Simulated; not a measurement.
# Photoemission of amorphous SiO, part 2 of 5

How wide do site differences make the core lines of amorphous SiO?

DFT, PBE, plane-wave PAW, default files, scalar-relativistic.

So far. Step 2 (Dynamics at 3400 K): Beyond half the shortest lattice vector, 4.2 Å, g(r) counts periodic images.

## Step 3: Dynamics at 1870 K

A short run with the thermostat set to 1870 K, starting from rest and too brief to equilibrate, lets it settle further; the cutoff and mesh are cut down, since only a plausible structure is wanted.

input.yaml reads:

```yaml
crystal:
  lattice:
    - [8.4942445963, 0.0, 0.0]
    - [0.0, 8.4942445963, 0.0]
    - [0.0, 0.0, 8.4942445963]
  atoms:
    - { symbol: Si, position: [0.95229418, 0.7043735373, 0.8745685242] }
    - { symbol: Si, position: [0.0154820485, 0.6241744932, 0.2831486965] }
    - { symbol: Si, position: [0.9311110991, 0.0887856049, 0.7849058499] }
    - { symbol: Si, position: [0.527061853, 0.8035034361, 0.4265844897] }
    - { symbol: Si, position: [0.4904615035, 0.5889819587, 1.0148848242] }
    - { symbol: Si, position: [0.2505701294, 0.5259931244, 0.717075124] }
    - { symbol: Si, position: [0.6536167811, 0.5660195748, 0.6483836882] }
    - { symbol: Si, position: [0.80714197, 0.2965957719, 0.1902968598] }
    - { symbol: Si, position: [0.1170786235, 0.0715871291, 1.1480637583] }
    - { symbol: Si, position: [-0.0445070348, 0.8382687234, 0.546564049] }
    - { symbol: Si, position: [0.3810140426, 0.2472832748, 1.1191604116] }
    - { symbol: Si, position: [0.7618569776, 0.5791666763, 0.1040524961] }
    - { symbol: Si, position: [0.3706164029, 0.1746308744, 0.7399570549] }
    - { symbol: Si, position: [0.7157495729, 0.0615626863, 0.1807293112] }
    - { symbol: Si, position: [0.1977468422, 0.7730324394, 1.1145554868] }
    - { symbol: Si, position: [0.8077375165, 0.2939418739, 0.5741132162] }
    - { symbol: Si, position: [0.6632050166, 1.0780298002, 0.6688326579] }
    - { symbol: Si, position: [0.2230591015, 0.8270576574, 0.5192106988] }
    - { symbol: O, position: [0.0479093621, 0.088980701, 0.9410464779] }
    - { symbol: O, position: [0.3165255685, 0.356880276, 0.6651475798] }
    - { symbol: O, position: [0.7517265581, 0.0006344922, -0.0038434453] }
    - { symbol: O, position: [0.6352887002, 0.9290133515, 0.3388821367] }
    - { symbol: O, position: [0.427306539, 0.2486470825, 0.919251188] }
    - { symbol: O, position: [0.4232525438, 0.5635920056, 0.8535146417] }
    - { symbol: O, position: [0.5778031954, 0.9220927875, 0.5868924644] }
    - { symbol: O, position: [0.8863400044, 0.8179770254, 0.7520194027] }
    - { symbol: O, position: [0.9857366911, 0.1628995658, 0.2485635743] }
    - { symbol: O, position: [0.3498852219, -0.124512049, 0.3575762085] }
    - { symbol: O, position: [0.9696091152, 0.2656395482, 0.7071529837] }
    - { symbol: O, position: [0.0673330865, 0.5378200213, 0.79360276] }
    - { symbol: O, position: [0.3804613498, 0.7242269857, 0.0771648042] }
    - { symbol: O, position: [0.61164578, 0.6207952124, 0.4522137442] }
    - { symbol: O, position: [0.2403191609, 0.628175843, 0.5532945791] }
    - { symbol: O, position: [0.1046100745, 0.7678068569, 0.9576569286] }
    - { symbol: O, position: [-0.2505854762, 0.3496512426, 0.3753184558] }
    - { symbol: O, position: [0.5345186445, 0.4249956987, 0.1382287367] }
kpoints:
  mp_grid: { grid: [1, 1, 1] }
scf:
  occupations: { method: fermi_dirac, width: 0.1 }
  n_extra_bands: 24
hamiltonian:
  xc: pbe
  pseudopotentials: { kind: paw }
output:
  forces: true
basis:
  ecutwfc: 320
md:
  timestep: 1.5
  n_steps: 120
  ensemble: nvt_langevin
  temperature: 1870
  seed: 1
```

Command:

```sh
$ dft run input.yaml --threads 8 --pin off --max-ram 40960MiB --backend cuda --events-out ev --progress --plain --runs-dir out
```

Numbers of over 12 decimals in the logs are rounded to 6 here.

What it wrote:

```text
[...]
Crystal: 36 atoms, lattice volume = 612.878 Å³
Basis set: ecut = 320 eV, 8025 PW (Γ), exchange–correlation on 100×100×100 points (8 copies of the dense FFT grid, shifted against one another)
Bands: 114, of which v1, the nominal top of the filled ones, is band 90 counted from 1 (89 counted from 0)
Symmetry: 1 space group operations
k-points: 1
[...]
SCF iter   1: F=—  HF=-21649.537602 eV  |F-HF|=—  |Δ(HF+E_count)|=         —  Δρ=1.13e-2  dr2=7.80e-1  ethr=1.77e-3  ⟨swp⟩=7.0  Hψ=585  notcnv=0  defer=1
[...]
SCF iter   2: F=—  HF=-21649.610755 eV  |F-HF|=—  |Δ(HF+E_count)|=   7.32e-2  Δρ=9.12e-3  dr2=1.26e0  ethr=4.33e-4  ⟨swp⟩=3.0  Hψ=251  notcnv=0  defer=6
[...]
SCF iter  11: F=-21649.433053 eV  HF=-21649.433053 eV  |F-HF|=5.44e-9  |Δ(HF+E_count)|=   1.49e-8  Δρ=2.14e-6  dr2=2.80e-8  ethr=2.00e-11  ⟨swp⟩=3.0  Hψ=430  notcnv=0
SCF 1 converged in 11 iterations: F = -21649.433053 eV  dr2 = 2.80e-8
[...]
md step     0: t =     0.00 fs  T =     0.0 K  F+E_penalty+E_count = -21649.43305250 eV  E_kin = 0.000000 eV  (11 SCF iters)
[...]
SCF 2 converged in 8 iterations: F = -21649.680281 eV  dr2 = 8.93e-9
[...]
md step     1: t =     1.50 fs  T =   106.8 K  F+E_penalty+E_count = -21649.68028112 eV  E_kin = 0.496775 eV  (8 SCF iters)
[...]
SCF 3 converged in 9 iterations: F = -21650.396104 eV  dr2 = 1.47e-8
[...]
SCF 5 converged in 10 iterations: F = -21652.475380 eV  dr2 = 7.77e-9
[...]
SCF 7 converged in 7 iterations: F = -21654.457857 eV  dr2 = 2.24e-8
[...]
SCF 9 converged in 7 iterations: F = -21655.502211 eV  dr2 = 1.34e-8
[...]
SCF 11 converged in 10 iterations: F = -21655.338725 eV  dr2 = 3.14e-8
[...]
SCF 13 converged in 7 iterations: F = -21655.168096 eV  dr2 = 3.31e-8
[...]
SCF 15 converged in 8 iterations: F = -21656.100581 eV  dr2 = 9.51e-9
[...]
SCF 17 converged in 8 iterations: F = -21657.314873 eV  dr2 = 4.70e-9
[...]
SCF 19 converged in 8 iterations: F = -21657.766185 eV  dr2 = 5.87e-9
[...]
SCF 21 converged in 11 iterations: F = -21657.539905 eV  dr2 = 1.87e-8
[...]
SCF 23 converged in 7 iterations: F = -21657.303714 eV  dr2 = 2.85e-8
[...]
SCF 25 converged in 8 iterations: F = -21657.289780 eV  dr2 = 6.07e-9
[...]
SCF 27 converged in 8 iterations: F = -21657.046231 eV  dr2 = 1.13e-8
[...]
SCF 29 converged in 8 iterations: F = -21656.570958 eV  dr2 = 7.00e-9
[...]
SCF 31 converged in 10 iterations: F = -21656.234221 eV  dr2 = 1.48e-8
[...]
SCF 32 converged in 8 iterations: F = -21656.306147 eV  dr2 = 5.39e-9
md step    31: t =    46.50 fs  T =  1894.6 K  F+E_penalty+E_count = -21656.30614670 eV  E_kin = 8.816448 eV  (8 SCF iters)
[... from here on, the SCF cycles and remarks between the steps are left out ...]
md step    32: t =    48.00 fs  T =  1869.7 K  F+E_penalty+E_count = -21656.47707160 eV  E_kin = 8.700382 eV  (7 SCF iters)
md step    33: t =    49.50 fs  T =  2016.0 K  F+E_penalty+E_count = -21656.64998061 eV  E_kin = 9.380968 eV  (8 SCF iters)
md step    34: t =    51.00 fs  T =  2072.9 K  F+E_penalty+E_count = -21656.74705107 eV  E_kin = 9.645753 eV  (8 SCF iters)
md step    35: t =    52.50 fs  T =  2028.2 K  F+E_penalty+E_count = -21656.72943835 eV  E_kin = 9.438075 eV  (8 SCF iters)
md step    36: t =    54.00 fs  T =  2037.8 K  F+E_penalty+E_count = -21656.64980280 eV  E_kin = 9.482585 eV  (8 SCF iters)
md step    37: t =    55.50 fs  T =  1962.0 K  F+E_penalty+E_count = -21656.53864839 eV  E_kin = 9.129841 eV  (7 SCF iters)
md step    38: t =    57.00 fs  T =  1981.3 K  F+E_penalty+E_count = -21656.45788526 eV  E_kin = 9.219906 eV  (8 SCF iters)
md step    39: t =    58.50 fs  T =  1947.0 K  F+E_penalty+E_count = -21656.42257795 eV  E_kin = 9.060277 eV  (8 SCF iters)
md step    40: t =    60.00 fs  T =  2031.6 K  F+E_penalty+E_count = -21656.45895319 eV  E_kin = 9.453654 eV  (10 SCF iters)
md step    41: t =    61.50 fs  T =  2007.4 K  F+E_penalty+E_count = -21656.56259375 eV  E_kin = 9.341062 eV  (8 SCF iters)
md step    42: t =    63.00 fs  T =  2106.7 K  F+E_penalty+E_count = -21656.61404577 eV  E_kin = 9.803320 eV  (7 SCF iters)
md step    43: t =    64.50 fs  T =  2157.1 K  F+E_penalty+E_count = -21656.53601982 eV  E_kin = 10.037917 eV  (8 SCF iters)
md step    44: t =    66.00 fs  T =  2082.8 K  F+E_penalty+E_count = -21656.40840057 eV  E_kin = 9.692039 eV  (7 SCF iters)
md step    45: t =    67.50 fs  T =  2146.6 K  F+E_penalty+E_count = -21656.30411171 eV  E_kin = 9.988965 eV  (9 SCF iters)
md step    46: t =    69.00 fs  T =  2102.2 K  F+E_penalty+E_count = -21656.30521898 eV  E_kin = 9.782124 eV  (8 SCF iters)
md step    47: t =    70.50 fs  T =  2237.3 K  F+E_penalty+E_count = -21656.42381664 eV  E_kin = 10.411193 eV  (8 SCF iters)
md step    48: t =    72.00 fs  T =  2290.5 K  F+E_penalty+E_count = -21656.58992296 eV  E_kin = 10.658509 eV  (8 SCF iters)
md step    49: t =    73.50 fs  T =  2425.1 K  F+E_penalty+E_count = -21656.75107273 eV  E_kin = 11.284918 eV  (8 SCF iters)
md step    50: t =    75.00 fs  T =  2339.4 K  F+E_penalty+E_count = -21656.81616183 eV  E_kin = 10.886200 eV  (9 SCF iters)
md step    51: t =    76.50 fs  T =  2436.7 K  F+E_penalty+E_count = -21656.76009229 eV  E_kin = 11.338866 eV  (8 SCF iters)
[...]
SCF iter   1: F=—  HF=-21656.578195 eV  |F-HF|=—  |Δ(HF+E_count)|=         —  Δρ=6.80e-4  dr2=1.21e-3  ethr=9.42e-6  ⟨swp⟩=5.0  Hψ=370  notcnv=0  defer=4
[...]
SCF iter   7: F=-21656.578947 eV  HF=-21656.578947 eV  |F-HF|=3.34e-9  |Δ(HF+E_count)|=   1.14e-8  Δρ=1.36e-6  dr2=9.63e-9  ethr=2.00e-11  ⟨swp⟩=4.0  Hψ=371  notcnv=0
SCF 53 converged in 7 iterations: F = -21656.578947 eV  dr2 = 9.63e-9
md step    52: t =    78.00 fs  T =  2215.6 K  F+E_penalty+E_count = -21656.57894659 eV  E_kin = 10.309961 eV  (7 SCF iters)
[...]
SCF iter   1: F=—  HF=-21656.314550 eV  |F-HF|=—  |Δ(HF+E_count)|=         —  Δρ=7.48e-4  dr2=1.96e-3  ethr=6.71e-6  ⟨swp⟩=5.0  Hψ=346  notcnv=0  defer=4
[...]
SCF iter   2: F=—  HF=-21656.314432 eV  |F-HF|=—  |Δ(HF+E_count)|=   1.18e-4  Δρ=4.05e-4  dr2=1.20e-3  ethr=1.09e-6  ⟨swp⟩=2.0  Hψ=222  notcnv=0  defer=4
[...]
SCF iter
```

Elapsed: 23 s, on 1 × NVIDIA GB200 with 8 threads of Arm Neoverse V2, shared host; peak memory 1 GiB.

The trajectory, sampled:

```tsv
time (fs)	T (K)	potential (meV/atom)
0.0	0	0.0
12.0	1663	-168.6
24.0	2244	-218.9
36.0	2029	-218.2
48.0	1870	-195.7
60.0	2032	-195.2
72.0	2290	-198.8
84.0	1713	-165.2
96.0	1902	-214.4
108.0	1708	-235.8
120.0	1569	-219.4
132.0	1914	-256.6
144.0	1479	-236.7
156.0	1833	-278.4
168.0	2005	-304.1
180.0	1774	-238.2
```

Mean square displacement at the end: Si 0.47 Å², O 0.77 Å².

Positions (Å) and forces (eV/Å) at 180.0 fs:

```xyz
36
Lattice="8.494 0.000 0.000 0.000 8.494 0.000 0.000 0.000 8.494" Properties=species:S:1:pos:R:3:forces:R:3 pbc="T T T"
Si    8.111    5.320    7.832    1.055    1.021   -4.036
Si   -0.122    5.839    2.738   -0.045   -0.601   -1.349
Si    8.142    0.679    6.018   -2.262   -2.412    2.048
Si    5.031    7.186    3.912   -3.537   -0.481    3.005
Si    3.874    4.823    9.223   -0.873    1.753   -2.274
Si    2.048    4.106    6.560    1.793   -1.698   -0.567
Si    5.648    4.815    5.519    1.206    0.576    1.082
Si    6.483    2.315    1.269    3.381   -1.408    0.027
Si    1.136    0.937    9.084   -1.367    1.096   -1.719
Si   -0.328    6.987    4.705   -0.377    0.500    2.174
Si    2.988    2.135   10.312   -0.861   -3.800   -0.725
Si    6.633    4.680    0.907   -1.572    0.900    1.887
Si    2.962    1.023    6.350   -1.181    2.857   -0.050
Si    5.244    0.438    1.248   -2.784   -1.734    0.972
Si    1.314    6.931    9.485    0.929    0.400    1.937
Si    6.724    2.704    4.303    2.235   -0.733    0.998
Si    5.619    9.166    7.036    0.613   -0.108   -3.098
Si    1.901    6.337    4.152    1.967   -0.864    1.292
O     0.843    0.818    7.093    1.362   -0.233    1.110
O     2.368    2.675    5.636    0.961   -1.375    2.714
O     5.408   -0.419   -0.226   -0.155   -0.180    1.707
O     5.311    7.816    2.556    2.139    2.401   -5.250
O     2.478    2.079    8.603   -1.871   -2.257    0.167
O     3.341    4.554    7.618   -1.149   -0.057    0.378
O     5.367    7.803    5.316    0.396    2.501    2.116
O     7.364    5.779    6.080    0.914   -0.308    0.674
O     7.925    1.257    0.847    0.980    1.185    0.116
O     3.305   -1.342    3.714   -1.004   -1.150    1.068
O     8.069    1.775    4.882   -0.856    2.580   -1.274
O     0.499    3.974    7.375    1.954    1.121   -0.930
O     2.672    5.975    1.337    1.518   -1.036   -0.928
O     5.713    5.738    4.163   -0.556   -1.898   -1.522
O     2.381    5.045    5.209   -1.180    1.828   -0.042
O     0.770    6.645    7.979   -2.308   -2.373   -0.975
O    -1.886    1.825    2.964   -1.023    1.331   -1.840
O     3.856    3.425    1.537    1.560    2.657    1.107
```

The pair distribution g(r) has structure finer than the step of the table below, so its rows give means over 0.25 Å, whole bins alone (the curve runs from 0.0372 to 5.91 Å). Peaks (Å: height): Si–Si 2.564: 2.23, 2.713: 1.51, 3.159: 1.62, 3.307: 1.57, 4.422: 1.50, 5.463: 1.56, 5.612: 1.43; Si–O 1.598: 6.94, 3.679: 1.87; O–O 2.639: 3.64, 3.753: 0.827, 4.125: 1.10, 4.497: 1.33, 4.794: 1.43, 5.091: 1.50.

From the last frames. Table of pair distribution g(r) by r; means over each step:

```tsv
r (Å)	Si–Si	Si–O	O–O
1.25	0	0	0
1.50	0	2.16	0
1.75	0	4.67	0
2.00	0	0.750	0.0563
2.25	0.534	0.230	0.172
2.50	1.40	0.125	1.52
2.75	1.15	0.169	3.16
3.00	0.925	0.535	1.38
3.25	1.34	0.867	0.446
3.50	0.593	1.52	0.505
3.75	0.521	1.62	0.735
4.00	1.06	1.10	0.585
4.25	1.16	0.979	0.706
4.50	1.34	0.924	1.04
4.75	1.08	0.889	1.32
5.00	1.03	0.869	1.04
5.25	1.01	1.01	0.939
5.50	1.23	0.981	0.892
5.75	0.899	1.12	0.924
```

Beyond half the shortest lattice vector, 4.2 Å, g(r) counts periodic images.

This step gave:

```yaml
free_energy: -21658.0078 eV
energy_at_zero_smearing: -21657.9470 eV
smearing_term_ts: 0.1216 eV
fermi_energy: 4.707 eV
gap_by_band_count: 0.4737 eV
```

(Part 2 of 5 ends here.)

[Logs are printed without paths, hosts, clocks, repeated set-up lines and the standing remarks that a program may print on its own settings, such as how far it seeks lower states.]

[Hosts, paths, dates, database ids (printed as entryN), source tags and the programs' standing remarks are cut or masked in the printed files.]

[Maps of the electrostatic potential energy from the program leave out the sawtooth potential of an applied field or a dipole correction, so their vacuum need not be flat; work functions include it.]
